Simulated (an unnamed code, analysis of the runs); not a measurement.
**(CH2)2 chain with thiolate ends, between Au (111) faces with adatoms**

Aim: how well does this molecule conduct, and through which levels?

Main program and level: unnamed code; DFT PBE, plane waves, PAW; relaxation of a junction, electrodes held but for their tips, in the first sound run; inputs show where later runs differ.

Most raw output is cut from this account.

## 1. The structure

The cell holds 55 atoms: 47 Au, 2 S, 2 C and 4 H. Cell: a = 8.825 Å, b = 8.825 Å, c = 21.537 Å, α = 90.0°, β = 90.0°, γ = 60.0°. Electrodes: Au (111) 3x3 face with an adatom; the apex atoms were set 7.463 Å apart; the free molecule is SCCS. Regions: lower lead, 28 atoms (28 Au); bridge, 8 atoms (2 S, 2 C and 4 H); upper lead, 19 atoms (19 Au). The structure is stacked along c, and the current runs across the ab planes.

## 2. Relaxation of the scattering region

The bridge and the electrodes' tips relax, while 45 atoms stay at the lead's spacing, so that the ends still repeat as a lead.

input.yaml

```yaml
crystal:
  lattice:
    - [8.8246926292, 0.0, 0.0]
    - [4.4123463146, 7.6424079975, 0.0]
    - [0.0, 0.0, 21.5371614036]
  atoms:
    - { symbol: Au, position: [0.833333333, 0.833333333, 0.0] }
    - { symbol: Au, position: [0.833333333, 0.166666667, 0.0] }
    - { symbol: Au, position: [0.833333333, 0.5, 0.0] }
    - { symbol: Au, position: [0.166666667, 0.833333333, 0.0] }
    - { symbol: Au, position: [0.166666667, 0.166666667, 0.0] }
    - { symbol: Au, position: [0.166666667, 0.5, 0.0] }
    - { symbol: Au, position: [0.5, 0.833333333, 0.0] }
    - { symbol: Au, position: [0.5, 0.166666667, 0.0] }
[... 43 atom lines left out ...]
    - { symbol: Au, position: [0.722222222, 0.055555556, 0.888482188] }
    - { symbol: Au, position: [0.055555556, 0.388888889, 0.888482188] }
    - { symbol: Au, position: [0.055555556, 0.722222222, 0.888482188] }
    - { symbol: Au, position: [0.055555556, 0.055555556, 0.888482188] }
kpoints:
  mp_grid: { grid: [2, 2, 1] }
scf:
  occupations: { method: fermi_dirac, width: 0.1 }
hamiltonian:
  xc: pbe
relax:
  constraints:
    - { sites: [0, 1, 2, 3, 4, 5, 6, 7, 8, 9, 10, 11, 12, 13, 14, 15, 16, 17, 18, 19, 20, 21, 22, 23, 24, 25, 26, 37, 38, 39, 40, 41, 42, 43, 44, 45, 46, 47, 48, 49, 50, 51, 52, 53, 54] }
  f_tol: 0.05
  max_steps: 35
```

Launch:

```
> dft run input.yaml --threads 16 --pin off --max-ram 61440MiB --backend cuda --events-out ev --progress --plain --runs-dir out --max-vram 78GiB
```

Run time: 6.8 s. Hardware: 1 × NVIDIA GB200 with 16 threads of Arm Neoverse V2, shared host; peak memory 1.6 GiB; 19 s of CPU time.

This run has no spin polarisation although its electron count is odd.

Step by step:

| step | energy less that of the first step (eV) | largest force component (eV/Å) |
| --- | --- | --- |
| 1 | 0.0000 | 0.4771 |
| 2 | -0.0929 | 0.8665 |
| 3 | -0.1804 | 0.2225 |
| 4 | -0.2057 | 0.0495 |
| 5 | -0.2057 | 0.0495 |
| 6 | -0.2132 | 0.0506 |
| 7 | -0.2150 | 0.0135 |
| 8 | -0.2150 | 0.0134 |

The run keeps the 2 symmetry operations that it works with, so distortions that break them were not tested.

The atoms that moved most (Å):

| atom | dx | dy | dz | length |
| --- | --- | --- | --- | --- |
| H36 | 0.457 | -0.155 | -0.215 | 0.529 |
| H33 | 0.457 | 0.155 | 0.215 | 0.529 |
| C30 | 0.423 | 0.122 | 0.026 | 0.441 |
| C31 | 0.423 | -0.122 | -0.026 | 0.441 |
| S32 | 0.294 | -0.319 | -0.024 | 0.435 |
| S29 | 0.294 | 0.319 | 0.024 | 0.435 |
| H34 | 0.392 | 0.138 | -0.061 | 0.420 |
| H35 | 0.392 | -0.138 | 0.061 | 0.420 |

This step gave:

```yaml
energy_at_zero_smearing: -620380.1266 eV
```

The largest force component on a free atom ends at 0.013 eV/Å, under the limit of 0.05. The apex atoms end 7.56 Å apart, and their nearest bridge atoms lie at 2.28 Å (Au–S) and 2.28 Å (Au–S).

## 3. Transmission

This step: DFT PBE, plane waves, PAW; transmission of a junction between electrodes (unnamed code).

The cell is now read as a scatterer between two semi-infinite leads, named by two sites one period apart. The scattering states in its self-consistent potential are matched to the leads' states at each energy. A mesh across the current samples the surface zone of the faces.

input.yaml

```yaml
crystal:
  lattice:
    - [8.8246926292, 0.0, 0.0]
    - [4.4123463146, 7.6424079975, 0.0]
    - [0.0, 0.0, 21.5371614036]
  atoms:
    - { symbol: Au, position: [0.8333333335, 0.833333333, 0.0] }
    - { symbol: Au, position: [0.833333333, 0.166666667, 0.0] }
    - { symbol: Au, position: [0.833333333, 0.5, 0.0] }
    - { symbol: Au, position: [0.166666667, 0.833333333, 0.0] }
    - { symbol: Au, position: [0.1666666665, 0.166666667, 0.0] }
    - { symbol: Au, position: [0.166666667, 0.5, 0.0] }
    - { symbol: Au, position: [0.5, 0.833333333, 0.0] }
    - { symbol: Au, position: [0.5, 0.166666667, 0.0] }
[... 43 atom lines left out ...]
    - { symbol: Au, position: [0.722222222, 0.055555556, 0.888482188] }
    - { symbol: Au, position: [0.0555555555, 0.388888889, 0.888482188] }
    - { symbol: Au, position: [0.055555556, 0.722222222, 0.888482188] }
    - { symbol: Au, position: [0.0555555555, 0.055555556, 0.888482188] }
kpoints:
  mp_grid: { grid: [4, 4, 1] }
scf:
  occupations: { method: fermi_dirac, width: 0.1 }
hamiltonian:
  xc: pbe
output:
  transmission: { leads: [[46, 8]], e_range: [-2.0, 2.0], de: 0.05, kmesh: [4, 4] }
  dos: { projected: true, e_range: [-5, 4] }
  write_potential: true
  write_density: true
  volumetric_format: npy
  elf: true
```

Elapsed: 2.2 min, on 1 × NVIDIA GB200 with 16 threads; peak memory 23 GiB; 15 min of CPU time.

This step gave:

```
energy at zero smearing                                      : -620382.0810 eV
transmission at the energy nearest the Fermi level, one spin : 0.2210
step of the lead's Hamiltonian                               : 38 meV
channels of the bulk lead, one spin, mean over the mesh      : 7.438
```

The transmission, one spin by energy, zero at the Fermi level:

```
energy (eV)  transmission, one spin
      -2.00                   0.415
      -1.85                   0.361
      -1.70                   0.274
      -1.60                   0.159
      -1.45                   0.100
      -1.30                   0.101
      -1.15                  0.0849
      -1.05                  0.0848
      -0.90                   0.103
      -0.75                   0.198
      -0.60                   0.739
      -0.55                   0.990
      -0.50                   0.959
      -0.35                   0.911
      -0.30                   0.998
      -0.20                   0.765
      -0.05                   0.324
       0.00                   0.221
       0.05                   0.166
       0.20                  0.0845
       0.35                  0.0846
       0.40                   0.243
       0.50                  0.0362
       0.60                  0.0249
       0.75                  0.0212
       0.90                  0.0195
       1.05                  0.0193
       1.15                  0.0201
       1.30                  0.0328
       1.45                 0.00763
       1.60                  0.0129
       1.70                  0.0282
       1.85                 0.00681
       2.00                 0.00776
```

Open channels of the lead, one spin against energy, zero at the Fermi level:

energy (eV), open channels of the lead, one spin and a bar from the least value:
```
    -2.00       16.8 ##############################
    -1.85       13.5 ######################
    -1.70        9.8 ############
    -1.60        6.4 ####
    -1.45        4.9 
    -1.30        5.7 ##
    -1.15        5.7 ##
    -1.05        5.7 ##
    -0.90        5.7 ##
    -0.75        5.7 ##
    -0.60        5.8 ##
    -0.50        5.8 ##
    -0.35        6.6 ####
    -0.20        7.7 #######
    -0.05        7.7 #######
     0.00        7.4 ######
     0.05        7.7 #######
     0.20        7.7 #######
     0.35        7.1 #####
     0.50        7.3 ######
     0.60        7.3 ######
     0.75        7.3 ######
     0.90        7.3 ######
     1.05        8.1 ########
     1.15        8.1 ########
     1.30        7.9 #######
     1.45        7.9 #######
     1.60        7.9 #######
     1.70        7.9 #######
     1.85        7.5 #######
     2.00        7.5 #######
```

The planar mean of the electrostatic potential energy, less the Fermi level by z:

z (Å), planar mean of the electrostatic potential energy, less the Fermi level (eV) and a bar from the least value:
```
      0.0      -16.2 
      0.5      -10.5 ########
      1.0       -0.1 #######################
      1.5       -1.2 #####################
      2.0      -12.5 #####
      2.5      -15.9 
      3.0       -8.3 ###########
      3.5        0.6 ########################
      4.0       -3.3 ##################
      4.5      -13.9 ###
      5.0      -15.0 ##
      5.5       -5.2 ################
      6.0        2.6 ###########################
      6.5        3.0 ###########################
      7.0        2.9 ###########################
      7.5        3.6 ############################
      8.0        4.8 ##############################
      8.5        4.5 ##############################
      9.0        3.6 ############################
      9.5        3.0 ###########################
     10.0        3.1 ############################
     10.5        4.4 #############################
     11.0        4.4 ##############################
     11.5        3.2 ############################
     12.0        2.9 ###########################
     12.5        3.6 ############################
     13.0        4.4 #############################
     13.5        4.8 ##############################
     14.0        3.7 ############################
     14.5        2.9 ###########################
     15.0        3.0 ###########################
     15.5        2.7 ###########################
     16.0       -4.5 #################
     16.5      -14.6 ##
     17.0      -14.3 ###
     17.5       -4.2 #################
     18.0        0.8 ########################
     18.5       -7.3 #############
     19.0      -15.8 #
     19.5      -13.1 ####
     20.0       -2.0 ####################
     20.5        0.3 ########################
     21.0       -9.6 #########
```

The transmission at the computed energy nearest the Fermi level is 0.221. The value hangs on where a semilocal functional puts the molecule's levels, which is known only roughly. This chain holds gauche bonds, so it is not the stretched conformer. The lead's Hamiltonian steps by 38.0 meV, which the program calls too much for a lead.

## 4. Conductance and thermopower from T(E)

This step: Landauer integrals over the computed T(E), interpolated linearly between its energies (analysis of the runs above).

Conductance and thermopower are moments of T(E) over the thermal window.

Numbers from this step:

```
conductance at 300 K, interpolated from T(E) : 0.2397 G₀
```

T(E) held rigid; rough near sharp steps of T(E). Table of conductance at 300 K by shift of the leads' level:

| shift of the leads' level (eV) | conductance at 300 K (G₀) |
| --- | --- |
| -1.65 | 0.227 |
| -1.55 | 0.124 |
| -1.45 | 0.102 |
| -1.40 | 0.100 |
| -1.30 | 0.0984 |
| -1.20 | 0.0888 |
| -1.10 | 0.0849 |
| -1.05 | 0.0859 |
| -0.95 | 0.0956 |
| -0.85 | 0.127 |
| -0.75 | 0.220 |
| -0.65 | 0.495 |
| -0.60 | 0.715 |
| -0.50 | 0.918 |
| -0.40 | 0.868 |
| -0.30 | 0.942 |
| -0.20 | 0.754 |
| -0.15 | 0.588 |
| -0.05 | 0.329 |
| 0.05 | 0.176 |
| 0.15 | 0.107 |
| 0.20 | 0.0873 |
| 0.30 | 0.0812 |
| 0.40 | 0.162 |
| 0.50 | 0.0700 |
| 0.60 | 0.0268 |
| 0.65 | 0.0238 |
| 0.75 | 0.0213 |
| 0.85 | 0.0200 |
| 0.95 | 0.0193 |
| 1.05 | 0.0194 |
| 1.10 | 0.0198 |
| 1.20 | 0.0222 |
| 1.30 | 0.0266 |
| 1.40 | 0.0123 |
| 1.45 | 0.00894 |
| 1.55 | 0.0112 |
| 1.65 | 0.0173 |

The two levels move by half the bias each and T(E) is held rigid. Current from the zero-bias T(E) against bias:

| bias (V) | current from the zero-bias T(E) (μA) |
| --- | --- |
| 0.000 | 0 |
| 0.100 | 1.89 |
| 0.200 | 3.98 |
| 0.300 | 6.43 |
| 0.400 | 9.40 |
| 0.500 | 12.9 |
| 0.600 | 16.8 |
| 0.700 | 20.8 |
| 0.800 | 24.8 |
| 0.900 | 28.7 |
| 1.000 | 32.6 |
| 1.100 | 36.3 |
| 1.200 | 39.6 |
| 1.300 | 42.0 |
| 1.400 | 43.7 |
| 1.500 | 44.8 |
| 1.600 | 45.6 |
| 1.700 | 46.2 |
| 1.800 | 46.8 |
| 1.900 | 47.2 |
| 2.000 | 47.7 |

## 5. The free molecule

This step: DFT PBE, plane waves, PAW; relaxed free molecule in a box (unnamed code).

System of this step: free molecule SCCS. The cell holds 10 atoms: 2 S, 2 C and 6 H. Its edges and angles: a = 14.440 Å, b = 12.100 Å, c = 11.330 Å, α = 90.0°, β = 90.0°, γ = 90.0°. Vacuum lies along a, b and c.

The free, neutral molecule, closed with hydrogen where the bridge has an open valence and else unchanged, gives a gap to hold against the spacing of the resonances in T(E).

input.yaml

```yaml
crystal:
  lattice:
    - [14.44, 0.0, 0.0]
    - [0.0, 12.1, 0.0]
    - [0.0, 0.0, 11.33]
  atoms:
    - { symbol: S, position: [0.6098115898, 0.5304036935, 0.4105165946] }
    - { symbol: C, position: [0.5313419197, 0.4608440336, 0.5121245945] }
    - { symbol: C, position: [0.4297119097, 0.4892796307, 0.4904174462] }
    - { symbol: S, position: [0.3992755225, 0.628294722, 0.5383615985] }
    - { symbol: H, position: [0.6885857325, 0.4937929558, 0.4594950884] }
    - { symbol: H, position: [0.5518841484, 0.4800055851, 0.6029060109] }
    - { symbol: H, position: [0.5412818232, 0.3719008264, 0.4994680495] }
    - { symbol: H, position: [0.3861177615, 0.4320863817, 0.5406731353] }
    - { symbol: H, position: [0.4113719384, 0.4796810198, 0.3971756399] }
    - { symbol: H, position: [0.311634349, 0.6264019847, 0.4992893354] }
kpoints:
  mp_grid: { grid: [1, 1, 1] }
scf:
  occupations: { method: fixed }
hamiltonian:
  xc: pbe
relax:
  f_tol: 0.03
  max_steps: 40
output:
  eigenvalues: true
  write_potential: true
  write_density: true
  volumetric_format: npy
```

Run time: 3 s. Hardware: 1 × NVIDIA GB200 with 16 threads; peak memory 1.3 GiB; 8.6 s of CPU time.

The steps of the relaxation:

```
step  energy less that of the first step (eV)  largest force component (eV/Å)
   1                                   0.0000                          0.4683
   2                                  -0.0374                          0.1007
   3                                  -0.0456                          0.0757
   4                                  -0.0495                          0.1912
   5                                  -0.0514                          0.1059
   6                                  -0.0519                          0.0142
   7                                  -0.0519                          0.0142
```

The atoms that moved most (Å):

| atom | dx | dy | dz | length |
| --- | --- | --- | --- | --- |
| S1 | -0.038 | 0.158 | 0.117 | 0.200 |
| S4 | 0.095 | 0.052 | -0.163 | 0.196 |
| H6 | -0.072 | -0.061 | 0.053 | 0.108 |
| H9 | 0.027 | -0.103 | -0.012 | 0.107 |
| H5 | -0.034 | -0.027 | -0.075 | 0.087 |
| H10 | 0.025 | -0.004 | 0.075 | 0.079 |
| H7 | 0.016 | 0.000 | -0.054 | 0.056 |
| H8 | -0.007 | 0.029 | 0.047 | 0.056 |

Final coordinates:

```xyz
10
Lattice="14.4400 0.0000 0.0000 0.0000 12.1000 0.0000 0.0000 0.0000 11.3300" Properties=species:S:1:pos:R:3
S     8.7674    6.5763    4.7679
C     7.6610    5.5604    5.8283
C     6.2045    5.8914    5.5431
S     5.8601    7.6541    5.9364
H     9.9091    5.9483    5.1309
H     7.8974    5.7467    6.8838
H     7.8325    4.4998    5.6050
H     5.5682    5.2570    6.1730
H     5.9674    5.7015    4.4884
H     4.5253    7.5759    5.7317
```

This step gave:

| Item | Value |
| --- | --- |
| HOMO LUMO gap | 4.284 eV |

The free molecule's gap is 4.28 eV. In the junction the levels shift and broaden, so this is a guide to their spacing and no more.

## 6. What came out

```
HOMO-LUMO gap of the free, neutral molecule : 4.28 eV
conductance, PBE                            : 0.240 G₀
```

**Reading.** The junction conducts 0.240 G₀ at 300 K; the nearest peak of T(E) above 0.3 on either side, where the window holds one (others may lie past its ends), lies 0.30 eV below the Fermi level. Semilocal functionals put a molecule's frontier levels too near the Fermi level, so conductances off resonance usually come out too high. The energy step of 0.05 eV was too wide for the program's own thermal average, so the values at 300 K come from a linear interpolation of T(E) and are rough where T(E) is steep. The mesh of 4 × 4 points across the current is coarse: where the lead's channel count steps, T(E) can show bumps that belong to the mesh. Transport is coherent and elastic here: the atoms are frozen, so scattering by vibrations plays no part. The (CH2)2 chain with thiolate ends is not all-trans: 1 backbone bond is gauche, so it is another conformer than a stretched chain. Spin-orbit coupling is left out, which matters for the bands of heavy atoms. In 1 run the program finds the step of the lead's Hamiltonian too large, so longer leads may change the transmission. A cell with an odd number of electrons ran without spin; a level of the scatterer near the Fermi level could split if spin were allowed.

[Logs are printed without paths, hosts, clocks, repeated set-up lines and the standing remarks that a program may print on its own settings, such as how far it seeks lower states.]

[Hosts, paths, dates, database ids (printed as entryN), source tags and the programs' standing remarks are cut or masked in the printed files.]
